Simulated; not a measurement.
# Electroresistance of Ru/BeO/Rh, part 6 of 6

Wanted: the change of resistance of Ru/BeO/Rh with the barrier's polarity. The lower electrode is Ru hcp(0001), the upper one Rh fcc(111); the barrier is BeO wurtzite(0001) (whole bilayers). In the first transport cell, after relaxation, the nearest pair of electrode and barrier is Ru–O at 2.15 Å, along the normal, at the lower face and Rh–Be at 2.47 Å, along the normal, at the upper one. All share a net of side 2.72 Å, which strains the lower electrode by +0.0 %, the upper one by +0.4 % and the barrier by +0.4 %, against typed lattice constants near PBE's. The first steps treat the bulk electrodes alone.

PBE DFT, plane waves, PAW files (the session's first sound run).

So far. Step 7 (Relaxation, polarity Be face on the lower electrode): The largest force component on a free atom ends at 0.025 eV/Å. The work functions of the outer faces are 5.07 and 5.12 eV. Step 8 (Transmission over a wide range of energy, polarity Be …): At the Fermi level the transmission is 9.6e-5, as a zone mean for one spin on this coarse mesh. At the Fermi level the layers of this cell's barrier hold from 2.2e-4 to 0.098 states an eV and atom.

### Step 9. Conductance, polarity Be face on the lower electrode, gap between the electrodes 11.9 Å (continued)

Level of this step: PBE DFT, plane waves, PAW files; ballistic transmission by layer matching between semi-infinite leads.

Transmission over k1 and k2. At 0.0025 eV from the Fermi level; zeros and values more than six decades under the largest are shown at that floor.

log10 of the mean of each cell; the least values stand at a floor. Values, 12 rows by 16 columns:
```
-3.8 -3.8 -4.1 -4.7 -6.4 -5.3 -4.4 -3.8 -3.7 -3.8 -5.1 -4.4 -3.8 -4.3 -5.3 -3.9
-4.7 -4.0 -4.0 -3.7 -6.0 -7.0 -4.4 -3.6 -4.0 -4.2 -4.8 -5.1 -5.0 -5.2 -5.1 -5.1
-5.2 -4.4 -3.7 -4.7 -4.6 -5.1 -5.1 -4.7 -4.2 -3.7 -5.0 -4.5 -3.8 -4.5 -4.8 -3.7
-5.2 -8.5 -6.6 -4.9 -5.1 -4.5 -4.2 -4.3 -4.7 -5.0 -5.7 -8.2 -5.0 -4.5 -5.5 -4.4
-4.5 -4.3 -4.6 -5.0 -4.9 -4.0 -3.7 -3.7 -3.8 -4.2 -5.0 -5.2 -4.8 -4.2 -4.6 -4.1
-3.8 -3.7 -3.7 -4.6 -4.9 -4.1 -3.7 -2.8 -2.8 -3.4 -4.0 -4.9 -4.2 -3.8 -3.8 -3.7
-3.7 -3.8 -3.9 -3.7 -4.7 -4.7 -3.9 -3.4 -2.9 -3.3 -3.8 -4.5 -4.7 -4.0 -3.6 -4.0
-5.0 -5.0 -4.8 -4.7 -6.3 -5.3 -4.9 -4.1 -3.8 -3.8 -3.9 -4.5 -5.1 -5.7 -5.0 -4.6
-4.3 -4.6 -5.0 -4.2 -6.1 -7.5 -5.3 -4.7 -4.8 -4.7 -4.8 -5.1 -4.6 -5.4 -8.5 -5.8
-4.1 -3.9 -5.1 -3.9 -4.2 -5.0 -4.2 -3.7 -4.7 -4.9 -5.2 -5.0 -4.7 -4.1 -3.8 -4.7
-4.6 -5.5 -5.1 -4.7 -5.1 -5.8 -4.5 -3.7 -3.8 -3.7 -5.2 -8.5 -4.2 -3.6 -3.7 -4.0
-3.7 -4.1 -5.1 -3.8 -4.2 -5.2 -4.1 -3.7 -3.8 -4.1 -4.8 -5.3 -5.4 -4.6 -4.1 -3.7
```
Columns: k1 (b1) from -0.5 to 0.472; rows upwards: k2 (b2) from -0.5 to 0.472.

G = 1.2e11 S/m² (1/G = 8.08 Ω µm²), 1.0 times the step before of this kind, a change inside the error estimates. Apart from band edges and resonances, the largest error estimate is 78 %, from the leads' potential steps. For edges and narrow resonances that could lie between the energies solved the program puts 612 %, while dropping every other energy moves G by 1.3 %. In the worse lead the potential repeats within 51 meV, which the program flags as too much for a lead, so G carries that doubt.

### Step 10. Electroresistance

This step: Tunnel electroresistance (G_up - G_down) / G_down from the conductances of both polarities, PBE DFT, plane waves, PAW files.

No new run: the two polarities are divided.

Numbers from this step:

* conductance, first polarity (S/m²): 1.20e11
* conductance, second polarity (S/m²): 1.24e11
* electroresistance: -2.8 %

The two conductances carry error estimates of up to 40 % and 78 %, and more for resonances between the energies solved, which the ratio inherits.

### Step 11. The same cell, other settings

This step: PBE DFT, plane waves, PAW files; ballistic transmission by layer matching between semi-infinite leads; changed: scf.n_extra_bands = 0, scf.occupations = {"method": "fermi_dirac", "width": 0.3}.

System of this step: Ru/BeO/Rh. The cell holds 27 atoms: 11 Ru, 4 O, 4 Be and 8 Rh. Cell: a = 2.720 Å, b = 2.720 Å, c = 62.545 Å, α = 90.0°, β = 90.0°, γ = 120.0°. Regions: left electrode, 11 atoms (11 Ru); barrier, 8 atoms (4 O and 4 Be); right electrode, 8 atoms (8 Rh). Vacuum lies along c.

This run repeats an earlier one, its twin (the spectrum run, 8 atomic planes between the electrodes, O face on the lower electrode), with two settings changed (scf.occupations.width, scf.n_extra_bands; files written aside). The setting was drawn as a possible misstep, on purpose. Where the input is shown as a difference, that is against the step before, not the twin.

Input file input.yaml:

```yaml
crystal:
  lattice:
    - [2.72, 0.0, 0.0]
    - [-1.36, 2.3555890983, 0.0]
    - [0.0, 0.0, 62.5453486612]
  atoms:
    - { symbol: Ru, position: [0.33333333, 0.66666667, 0.1119187941] }
    - { symbol: Ru, position: [0.0, 0.0, 0.146276446] }
    - { symbol: Ru, position: [0.33333333, 0.66666667, 0.1806340978] }
    - { symbol: Ru, position: [0.0, 0.0, 0.2149917497] }
    - { symbol: Ru, position: [0.33333333, 0.66666667, 0.2493494016] }
    - { symbol: Ru, position: [0.0, 0.0, 0.2837070534] }
    - { symbol: Ru, position: [0.33333333, 0.66666667, 0.3180647053] }
    - { symbol: Ru, position: [0.0, 0.0, 0.3524223571] }
    - { symbol: Ru, position: [0.33333333, 0.66666667, 0.386780009] }
    - { symbol: Ru, position: [0.0, 0.0, 0.4211376609] }
    - { symbol: Ru, position: [0.33333333, 0.66666667, 0.4540145541] }
    - { symbol: O, position: [0.33333333, 0.66666667, 0.4883478501] }
    - { symbol: Be, position: [0.66666667, 0.33333333, 0.4960082331] }
    - { symbol: O, position: [0.66666667, 0.33333333, 0.5231035545] }
    - { symbol: Be, position: [0.33333333, 0.66666667, 0.5312749178] }
    - { symbol: O, position: [0.33333333, 0.66666667, 0.558239173] }
    - { symbol: Be, position: [0.66666667, 0.33333333, 0.5664278545] }
    - { symbol: O, position: [0.66666667, 0.33333333, 0.5934739737] }
    - { symbol: Be, position: [0.33333333, 0.66666667, 0.601638398] }
    - { symbol: Rh, position: [0.33333333, 0.66666667, 0.6410642769] }
    - { symbol: Rh, position: [0.66666667, 0.33333333, 0.6762570546] }
    - { symbol: Rh, position: [0.0, 0.0, 0.7115610798] }
    - { symbol: Rh, position: [0.33333333, 0.66666667, 0.746865105] }
    - { symbol: Rh, position: [0.66666667, 0.33333333, 0.7821691302] }
    - { symbol: Rh, position: [0.0, 0.0, 0.8174731555] }
    - { symbol: Rh, position: [0.33333333, 0.66666667, 0.8527771807] }
    - { symbol: Rh, position: [0.66666667, 0.33333333, 0.8880812059] }
kpoints:
  mp_grid: { grid: [12, 12, 1] }
scf:
  occupations: { method: fermi_dirac, width: 0.3 }
  max_iter: 150
  n_extra_bands: 0
hamiltonian:
  xc: pbe
output:
  transmission:
    kmesh: [18, 18]
    e_range: [-2, 3]
    de: 0.1
    leads: [[4, 6], [23, 24]]
  dos: { projected: true, e_range: [-6, 5], de: 0.05 }
  write_potential: true
  write_density: true
  volumetric_format: npy
```

The run is started by

```console
> dft run input.yaml --threads 4 --pin off --max-ram 12288MiB --backend cpu --events-out ev --progress --plain --runs-dir out
```

Numbers of over 12 decimals in the logs are rounded to 6 here.

Output:

```text
Error: inconsistent input (scf.n_extra_bands, scf.occupations.method): n_bands = 172 leaves no empty band above the 172 bands per channel that the deck's 344 electrons occupy, and the occupations search for the Fermi level (a smearing at a finite width, or tetrahedra): a level found among occupied bands alone can fill a metal as an insulator; raise scf.n_extra_bands until at least 173 bands are solved (omitted, it auto-derives to 221) (see scf.n_extra_bands in the input reference)
```

The job ended after 0.06 s (4 threads of Intel Xeon Platinum 8488C (Sapphire Rapids), shared host; peak memory 0.095 GiB).

The program refused the input before any cycle.

The program's message: “Error: inconsistent input (scf.n_extra_bands, scf.occupations.method): n_bands = 172 leaves no empty band above the 172 bands per channel that the deck's 344 electrons occupy, and the occupations sear …”

The change that led to it: scf.n_extra_bands = 0 and scf.occupations = {"method": "fermi_dirac", "width": 0.3}.

### Step 12. Outcome

* conductance, O face on the lower electrode: 1.2e11 S/m²
* conductance, Be face on the lower electrode: 1.2e11 S/m²

What this shows: The two polarities differ in conductance by a factor of 1.0, which is small. The polarity here is that of growth: the two cells are two junctions, and whether a field could switch one into the other isn't tested. The distance between the electrodes differs too: it is 11.70 against 11.90 Å. For band edges and narrow resonances between the energies solved the program's estimate reaches 612 %, so such features can't be ruled out. The program's largest other error estimate on these conductances is 78 %, from the leads' potential steps, in the run that gave 1.2e11 S/m². In 2 of these 2 runs a lead's potential steps by more than 25 meV, which the program flags as too much. No spin-orbit coupling, phonons, disorder or image charges enter; the interfaces are ordered, one cell wide and lattice-matched by strain. Semilocal gaps are too small, which can bring a band edge of the barrier nearer to the Fermi level than it is.

[Logs are printed without paths, hosts, clocks, repeated set-up lines and the standing remarks that a program may print on its own settings, such as how far it seeks lower states.]

[Hosts, paths, dates, database ids (printed as entryN), source tags and the programs' standing remarks are cut or masked in the printed files.]
